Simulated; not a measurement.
# Vibrations at V_Al-H2 in AlAs (F-43m)

Aim: the vibrational modes that V_Al-H2 brings to AlAs (F-43m) at charge 0. Model: a cell of 64 host atoms with 1 Al taken out and 2 H put in, relaxed beforehand.

Main program and level: unnamed code; plane-wave PAW DFT, PBE; finite-displacement force constants among the atoms nearest to a defect, the others at rest.

## 1. Starting point

The cell holds 65 atoms: 31 Al, 32 As and 2 H. Its edges and angles: a = 11.456 Å, b = 11.456 Å, c = 11.456 Å, α = 90.0°, β = 90.0°, γ = 90.0°. It derives from AlAs (space group F-43m). Nearest the centre at fractional (0.500, 0.500, 0.500): H64 at 1.22 Å, H65 at 1.22 Å, As53 at 2.40 Å, As46 at 2.41 Å, As8 at 2.73 Å, As31 at 2.73 Å, Al50 at 3.98 Å, Al42 at 3.99 Å.

The cell's shortest repeat is 11.5 Å.

## 2. Vibrational modes, charge 0, moment 1

Displacing only the atoms next to the defect is far cheaper than the whole cell and serves for modes that stay there; each atom costs up to six self-consistent solves.

The 6 atoms nearest to the defect's starting centre are displaced in turn, the others stay at rest.

phon.q0_M1/input.yaml

```yaml
crystal:
  lattice:
    - [11.45576723, 0.0, 0.0]
    - [0.0, 0.0, -11.45576723]
    - [0.0, 11.45576723, 0.0]
  atoms:
    - { symbol: Al, position: [0.00055565353, -0.00021043031, 0.00036627382] }
    - { symbol: Al, position: [0.00012483602, 0.24956517909, 0.25013678236] }
    - { symbol: Al, position: [0.25149578705, -0.00123460612, 0.25006776602] }
    - { symbol: Al, position: [0.25150456085, 0.24949911014, -0.00068020259] }
    - { symbol: As, position: [0.1245491236, 0.12261703527, 0.37426566626] }
    - { symbol: As, position: [0.12451234982, 0.37368235215, 0.12314393216] }
    - { symbol: As, position: [0.37567057091, 0.12342047438, 0.12398718626] }
    - { symbol: As, position: [0.36335514814, 0.36169889509, 0.36224641108] }
    - { symbol: Al, position: [-0.0010697513, -0.00018880143, 0.50036744224] }
    - { symbol: Al, position: [0.00014663616, 0.24945317641, 0.75069966318] }
    - { symbol: Al, position: [0.25150563551, 0.00082465618, 0.75064855208] }
    - { symbol: Al, position: [0.24704393786, 0.24464475315, 0.50295121223] }
    - { symbol: As, position: [0.12591649624, 0.12473010103, 0.87541464639] }
    - { symbol: As, position: [0.12570378777, 0.37452645763, 0.62564070885] }
    - { symbol: As, position: [0.37749197056, 0.12502490959, 0.62604384337] }
    - { symbol: As, position: [0.37748381733, 0.3741153066, 0.87512422226] }
    - { symbol: Al, position: [-0.00108345411, 0.49978652201, 0.00033958756] }
    - { symbol: Al, position: [0.0001445566, 0.75011715155, 0.25003067814] }
    - { symbol: Al, position: [0.24699372485, 0.50234224893, 0.24518011213] }
    - { symbol: Al, position: [0.25149485236, 0.75009013876, 0.00139500933] }
    - { symbol: As, position: [0.12569074543, 0.62504570565, 0.37509338952] }
    - { symbol: As, position: [0.12590851386, 0.87484777772, 0.12531633965] }
    - { symbol: As, position: [0.37744653098, 0.62545107628, 0.12558092833] }
    - { symbol: As, position: [0.37745954136, 0.87457496282, 0.37470063774] }
    - { symbol: Al, position: [0.00027290561, 0.49978542812, 0.50036947967] }
    - { symbol: Al, position: [0.00012313843, 0.75000406887, 0.75058473792] }
    - { symbol: Al, position: [0.24702728307, 0.49723088551, 0.75553208681] }
    - { symbol: Al, position: [0.24702012676, 0.75493470951, 0.49778334354] }
    - { symbol: As, position: [0.1245324919, 0.62590204548, 0.8775568468] }
    - { symbol: As, position: [0.12453467443, 0.87698254955, 0.62645903434] }
    - { symbol: As, position: [0.36336127258, 0.6379004319, 0.63846725124] }
    - { symbol: As, position: [0.37567203298, 0.87617337496, 0.87673728755] }
    - { symbol: Al, position: [0.50123687148, -0.00018656721, 0.00034515016] }
    - { symbol: Al, position: [0.50452821832, 0.24548069657, 0.24607335542] }
    - { symbol: Al, position: [0.7508713042, -0.00055414396, 0.25076222883] }
    - { symbol: Al, position: [0.75088875042, 0.25017789539, 1.154401e-05] }
    - { symbol: As, position: [0.62744976509, 0.12513045307, 0.37636207019] }
    - { symbol: As, position: [0.62743823183, 0.37575692479, 0.125705246] }
    - { symbol: As, position: [0.87556084134, 0.1245585732, 0.12514694422] }
    - { symbol: As, position: [0.87665537522, 0.37447577368, 0.3750991852] }
    - { symbol: Al, position: [0.50175943978, -0.00020846673, 0.50036974497] }
    - { symbol: Al, position: [0.5041640509, 0.2540848692, 0.74607027962] }
    - { symbol: Al, position: [0.75089137274, 0.00015022345, 0.74997749349] }
    - { symbol: Al, position: [0.74979068937, 0.25330200631, 0.50292556779] }
    - { symbol: As, position: [0.62602827322, 0.12564759583, 0.87451346843] }
    - { symbol: As, position: [0.62425957497, 0.38027561787, 0.61985983626] }
    - { symbol: As, position: [0.87564400642, 0.12512751893, 0.62538063409] }
    - { symbol: As, position: [0.87563436242, 0.37476521676, 0.87502492681] }
    - { symbol: Al, position: [0.50175625277, 0.49978862768, 0.00036090226] }
    - { symbol: Al, position: [0.50405206635, 0.74559049704, 0.25454987855] }
    - { symbol: Al, position: [0.74988668398, 0.50223433954, 0.25380415742] }
    - { symbol: Al, position: [0.75087385356, 0.74938282499, 0.00069864921] }
    - { symbol: As, position: [0.62451681991, 0.61958739515, 0.3805728851] }
    - { symbol: As, position: [0.62602913188, 0.87397093769, 0.12617247401] }
    - { symbol: As, position: [0.87565277489, 0.62481771868, 0.12567132464] }
    - { symbol: As, position: [0.87565796545, 0.87447861916, 0.37534362142] }
    - { symbol: Al, position: [0.50452708965, 0.75407724798, 0.75467935996] }
    - { symbol: Al, position: [0.74978402464, 0.49721552499, 0.74684152454] }
    - { symbol: Al, position: [0.74988552417, 0.74634676555, 0.49792937774] }
    - { symbol: As, position: [0.62745091281, 0.62378345875, 0.87501273813] }
    - { symbol: As, position: [0.62744359647, 0.87445255918, 0.62440835468] }
    - { symbol: As, position: [0.87665242898, 0.62504667595, 0.62567612349] }
    - { symbol: As, position: [0.87556675884, 0.87501320888, 0.87558630327] }
    - { symbol: H, position: [0.44250384729, 0.4365047332, 0.43705346221] }
    - { symbol: H, position: [0.44253938022, 0.56305643835, 0.56372802217] }
  host:
    repeats: [2, 2, 2]
    atoms:
      - { symbol: Al, position: [0.0, 0.0, 0.0] }
      - { symbol: Al, position: [0.0, 0.5, 0.5] }
      # ... 6 more atoms of the perfect host
basis:
  ecutwfc: 420
  xc_grid: 2
hamiltonian:
  xc: pbe
kpoints:
  mp_grid: { grid: [1, 1, 1] }
magnetization:
  spin_polarized: true
  initial_magnetization: 1
  spin_locking: { lock_magnetization: hard }
scf:
  occupations: { method: fermi_dirac, width: 0.01 }
  max_iter: 60
output: {}
checkpoint:
  read: "../q0_M1.relax_smeared.run"
  write: "../phon.q0_M1.run"
  compress: false
  write_wavefunctions: false
  write_every: 100000
phonons:
  supercell: [1, 1, 1]
  displaced_sites: [7, 30, 45, 52, 63, 64]
```

Launch:

```sh
dft run input.yaml --threads 4 --pin off --max-ram 7536MiB --backend cpu --events-out ev --progress --plain --runs-dir out
```

Numbers of over 12 decimals in the logs are rounded to 6 here.

The log of the run:

```text
[... repeated set-up lines and file paths are left out, and long positions are rounded to six places ...]
Engine: dft, aarch64-unknown-linux-gnu
Pseudopotentials: kind: paw
Pseudopotential: Al, paw, valence charge 3, recommended cutoff 420 eV (normal), Al.paw
Pseudopotential: As, paw, valence charge 15, recommended cutoff 420 eV (normal), As.paw
Pseudopotential: H, paw, valence charge 1, recommended cutoff 420 eV (normal), H.paw
Functional definition: PBE
  parameter kappa = 0.804
  parameter beta = 0.066725
  exchange = pbe_x(kappa = kappa, mu = beta*pi^2/3)
  correlation = pbe_c(beta = beta)
Crystal: 65 atoms, lattice volume = 1503.393 Å³
Basis set: ecut = 420 eV, 29423 PW (Γ), exchange–correlation on 160×160×160 points (8 copies of the dense FFT grid, shifted against one another)
Bands: 353, of which v1, the nominal top of the filled ones, is band 288 counted from 1 (287 counted from 0)
Symmetry: 1 space group operations
k-points: 1
Non-local potential: Al, projectors of the file, l = 0: 2, l = 1: 2, l = 2: 1
Non-local potential: As, projectors of the file, l = 0: 2, l = 1: 2, l = 2: 3, l = 3: 1
Non-local potential: H, projectors of the file, l = 0: 2, l = 1: 1
PAW form: soft (Blöchl's): semilocal exchange-correlation on the pseudo side does not see the compensation charge
PAW one-centre angular grid: Al, 110 points (default); XC on 64 Gauss nodes
PAW one-centre angular grid: As, 590 points (default); XC on 64 Gauss nodes
PAW one-centre angular grid: H, 110 points (default); XC on 64 Gauss nodes
Initial density: read from a saved state, or passed on in memory by an earlier SCF of this step, an earlier step, the calling program or the single point that the run made first
Starting moments: Σ|m| = 1 μB on 65 of 65 sites; this step starts from the density that it was given
Initial wavefunctions: those read from a saved state, or passed on in memory by an earlier step or the calling program
Functional: x = pbe(κ = 0.804, μ = 0.219515), c = pbe(β = 0.066725)
iter 1 solved again at ethr=4.70e-12 eV; its pass at ethr=3.10e-3 eV (dr2=2.70e-8 eV) is discarded
SCF iter   1: F=—  HF=-172115.516317 eV  |F-HF|=—  |Δ(HF+E_count)|=         —  Δρ=5.76e-7 (↑5.56e-7 ↓5.76e-7)  dr2=2.70e-8  dr2_m=1.38e-10  M=1.000 μB ∫|m|=1.129 μB  β_m=0.30  ethr=4.70e-12  ⟨swp⟩=2.0  Hψ=1962  notcnv=0
preconditioner: auto → Resta (q_TF=auto, 2.324 Å⁻¹)  ε∞=4.3  [insulator: Δε(μ)=0.382 eV  Ē_g=8.360 eV  σ=0.010 eV  W_gap=1.00  n_scr=304 (ndim 8)  ℏωp=15.3 eV  f_vac=0.013  D(μ)=0.00/eV (n_scr^D=0)  ε∞_Penn≈4.3]
spin=Collinear: Resta preconditioning applied to the charge; magnetization (m = ρ↑ − ρ↓) channel mixes plain (no charge-response kernel on spin).
SCF iter   2: F=—  HF=-172115.516317 eV  |F-HF|=—  |Δ(HF+E_count)|=   5.30e-9  Δρ=4.47e-7 (↑4.42e-7 ↓4.47e-7)  dr2=1.63e-8  dr2_m=4.85e-11  M=1.000 μB ∫|m|=1.129 μB  β_m=0.65  ethr=4.70e-12  ⟨swp⟩=1.5  Hψ=707  notcnv=0
SCF iter   3: F=—  HF=-172115.516317 eV  |F-HF|=—  |Δ(HF+E_count)|=   1.18e-8  Δρ=1.55e-7 (↑1.11e-7 ↓1.55e-7)  dr2=2.45e-9  dr2_m=3.51e-11  M=1.000 μB ∫|m|=1.129 μB  β_m=0.62  ethr=2.84e-12  ⟨swp⟩=2.0  Hψ=961  notcnv=0
SCF iter   4: F=—  HF=-172115.516317 eV  |F-HF|=—  |Δ(HF+E_count)|=  8.15e-10  Δρ=3.73e-8 (↑3.60e-8 ↓3.73e-8)  dr2=9.75e-11  dr2_m=5.24e-13  M=1.000 μB ∫|m|=1.129 μB  β_m=0.76  ethr=1.00e-12  ⟨swp⟩=2.0  Hψ=981  notcnv=0
SCF iter   5: F=-172115.516317 eV  HF=-172115.516317 eV  |F-HF|=5.82e-11  |Δ(HF+E_count)|=  1.16e-10  Δρ=1.45e-8 (↑1.44e-8 ↓1.45e-8)  dr2=1.78e-11  dr2_m=2.83e-14  M=1.000 μB ∫|m|=1.129 μB  ethr=1.00e-12  ⟨swp⟩=3.0  Hψ=1864  notcnv=0
SCF 1 converged in 5 iterations: F = -172115.516317 eV  dr2 = 1.78e-11
[...]
SCF 2 converged in 8 iterations: F = -172115.516265 eV  dr2 = 3.46e-12
[...]
SCF 3 converged in 4 iterations: F = -172115.516279 eV  dr2 = 1.98e-12
[...]
SCF 13 converged in 4 iterations: F = -172115.516275 eV  dr2 = 1.70e-12
[...]
SCF 14 converged in 8 iterations: F = -172115.516298 eV  dr2 = 1.99e-12
[...]
SCF 33 converged in 4 iterations: F = -172115.516287 eV  dr2 = 1.91e-12
[...]
SCF 34 converged in 8 iterations: F = -172115.516294 eV  dr2 = 4.92e-12
[...]
SCF 35 converged in 4 iterations: F = -172115.516290 eV  dr2 = 1.84e-12
[...]
SCF 36 converged in 8 iterations: F = -172115.516296 eV  dr2 = 4.99e-12
[...]
SCF 37 converged in 4 iterations: F = -172115.516289 eV  dr2 = 1.86e-12
SCF converged after 5 iterations
Magnetization: 1.0000 μB (288.0000 up, 287.0000 down)
Absolute magnetization: 1.1261 μB (∫|ρ↑−ρ↓|, with the PAW one-centre terms)
Spin contamination: 0.0022 ħ² per cell (⟨S²⟩ above its minimum at these occupations)
Per-site moments (μB) at R_I (Å): [(0.000242988, 1.021859), (-0.000233498, 1.018595), (0.000204489, 1.021088), [... 62 left out ...]
Free energy (F): -172115.516317 eV
Harris-Foulkes:  -172115.516317 eV  (|F-HF|=5.82e-11)
Internal energy: -172115.516317 eV  (E = F + TS)
E sigma→0 (E₀):  -172115.516317 eV
Fermi energy:    6.217094 (↑ 6.750368, ↓ 6.154004) eV
--- Per-component energies (eV) ---
  E_band       = -8758.454971
  E_kinetic    = 4041.932621
  E_local      = -68721.135773  (includes V_loc(G=0)·N_el)
  E_nonlocal   = -21129.390540
  E_hartree    = 36608.819925
  E_xc         = -3775.598522
  E_vxc        = -3446.386527  (∫ρ·V_xc dr)
  E_paw        = -73234.282585  (= ΣΔE_a)
  E_vpaw       = 7278.887584  (= ΣTr[D̂ρ^β])
  E_aug_tail   = -0.002130  (compensation charges beyond the density's cutoff)
  E_ewald      = -45905.859312
  E_smearing   = -0.000000  (= −TS)
  E_closure    = -0.000000  (closes the sum)
  Σ components = -172115.516317   (vs F -172115.516317, Δ=0.00e0)
--- Forces (eV/Å), atoms counted from 1 ---
  atom   1  Al     0.00035786    -0.00015896     0.00008139
  atom   2  Al     0.00057292     0.00037092     0.00073523
  [... 5 atoms left out ...]
  atom   8  As    -0.00291478    -0.00087824     0.00097020
  [... 22 atoms left out ...]
  atom  31  As    -0.00269582     0.00075955    -0.00070298
  [... 10 atoms left out ...]
  atom  42  Al    -0.00249387     0.00056733     0.00050882
  [... 3 atoms left out ...]
  atom  46  As     0.00284979     0.00102894     0.00041830
  [... 3 atoms left out ...]
  atom  50  Al    -0.00128880     0.00027209    -0.00083905
  atom  51  Al    -0.00070621     0.00028365    -0.00194373
  [... 1 atom left out ...]
  atom  53  As     0.00174603     0.00086125     0.00146063
  [... 5 atoms left out ...]
  atom  59  Al    -0.00049444    -0.00224722    -0.00060255
  [... 4 atoms left out ...]
  atom  64  H      0.00069591     0.00014146    -0.00065463
  atom  65  H      0.00039652    -0.00084074     0.00020252
  max |Σ_I F_I| component: 1.36e-6 eV/Å
--- Band table (eV) ---
  k-point 0 ↑: bands = ["-28.8159", "-28.8157", "-28.7733", "-28.7732", [... 345 left out ...] "11.4634", "11.4721", "11.4768", "11.4962"]
  k-point 0 ↓: bands = ["-28.8150", "-28.8149", "-28.7714", "-28.7713", [... 345 left out ...] "11.4708", "11.4747", "11.4806", "11.4966"]
--- Phonons: 36 displaced members + reference (amplitude 0.0025 Å, Σ member SCF iterations 218) ---
  symmetry images taken by strict's conditions (phonons.symmetry_images: auto; settled by no image being taken that strict refuses)
  force constants formed among 6 of 65 sites (As 7, As 30, As 45, As 52, H 63, H 64); the other 59 at rest. The modes move the named sites alone.
  the frequencies, the zero-point energy and the sums are of the block with the acoustic sum rule laid on its rows. Row sums over every site: 1.4e-4 eV/Å² at the most
  transpose residual: 5.7e-5 eV/Å²
  largest component of a force at the reference: 2.9e-3 eV/Å on a named site, 5.4e-3 eV/Å on a site at rest
  frequencies among the named sites at Γ of the cell (cm⁻¹): 112.80 114.94 122.63 130.74 184.18 184.96 185.27 186.47 189.70 189.88 194.09 194.76 505.78 521.14 530.00 558.64 2159.32 2162.53
  unstable modes among the named sites: 0
  frequencies as built, with no sum rule (cm⁻¹): 112.80 114.94 122.63 130.74 184.18 184.96 185.27 186.47 189.70 189.88 194.09 194.75 505.78 521.14 530.02 558.65 2159.32 2162.53
  zero-point energy: 0.522459 eV/cell   skipped modes (ω ≤ 0): 0
  not written: the harmonic force-constant file, the file of eigenvectors (these modes' are written with the force constants), the density of states and the dispersion, which are of every site
```

The job ended after 22 min (4 threads of Arm Neoverse N1, shared host; peak memory 3.1 GiB).

In the SCF lines HF is the Harris–Foulkes energy and dr2 the Hartree energy of the density residual, in eV; the loop may stop once dr2 is under the threshold and the program's other checks hold. Hψ counts applications of the Hamiltonian.

Frequencies (cm⁻¹): 113, 115, 123, 131, 184, 185, 185, 186, 190, 190, 194, 195, 506, 521, 530, 559, 2159, 2163.

The highest modes, neighbours within 0.3 cm⁻¹ together, with the atoms that hold the largest share of the mass-weighted motion:

| mode (cm⁻¹) | modes | mostly on | share |
| --- | --- | --- | --- |
| 2163 | 1 | 2 H atoms | 0.99 |
| 2159 | 1 | 2 H atoms | 0.99 |
| 559 | 1 | 2 H atoms | 0.99 |
| 530 | 1 | 2 H atoms | 0.98 |
| 521 | 1 | 2 H atoms | 0.98 |
| 506 | 1 | 2 H atoms | 0.97 |
| 195 | 1 | 2 As atoms | 0.95 |
| 194 | 1 | 2 As atoms | 0.94 |
| 190 | 2 | 4 As atoms | 0.99 |
| 186 | 1 | 2 As atoms | 0.98 |
| 185 | 1 | 4 As atoms | 0.99 |

Displacements in the mode at 2163 cm⁻¹, the longest set to 1:

| atom | x | y | z |
| --- | --- | --- | --- |
| H64 | 0.59 | 0.57 | -0.57 |
| H65 | 0.57 | -0.56 | 0.56 |

## 3. What came out

| Property | Result |
| --- | --- |
| atoms displaced | 6 |
| highest modes | 2163, 2159, 559, 530 cm⁻¹ |
| highest mode lies on | 2 H atoms, share 0.99 |

In words: The highest mode among the displaced atoms lies at 2163 cm⁻¹, with a share of 0.99 on 2 H atoms. More than 3 % above the host's highest zone-centre mode (382 cm⁻¹, from a linear-response run of the host's unit cell, which may be at another functional or a lower cutoff, so it is good to some per cent) lie 2163 cm⁻¹ (2 H atoms), 2159 cm⁻¹ (2 H atoms), 559 cm⁻¹ (2 H atoms), 530 cm⁻¹ (2 H atoms), 521 cm⁻¹ (2 H atoms), 506 cm⁻¹ (2 H atoms). A mode above the host's spectrum can't spread into the crystal, and holding atoms can only lower the highest mode, so that one is local unless the host has higher modes off the zone centre. In the relaxed cell the nearest neighbours of H64 are As8 at 1.51 Å, H65 at 2.05 Å and As46 at 3.02 Å. The highest mode is shared by several hydrogen atoms, so no shift for one replaced atom is given for it. Limits: harmonic modes at zero temperature, the far atoms held, one cell of 65 atoms sampled at the zone centre, and PBE's own bond lengths, which move frequencies by a few per cent.

[Logs are printed without paths, hosts, clocks, repeated set-up lines and the standing remarks that a program may print on its own settings, such as how far it seeks lower states.]

[Hosts, paths, dates, database ids (printed as entryN), source tags and the programs' standing remarks are cut or masked in the printed files.]

[For some hosts the program warned that the k-mesh of the response run may be too coarse for force constants and the static dielectric constant; such warnings are not shown here.]
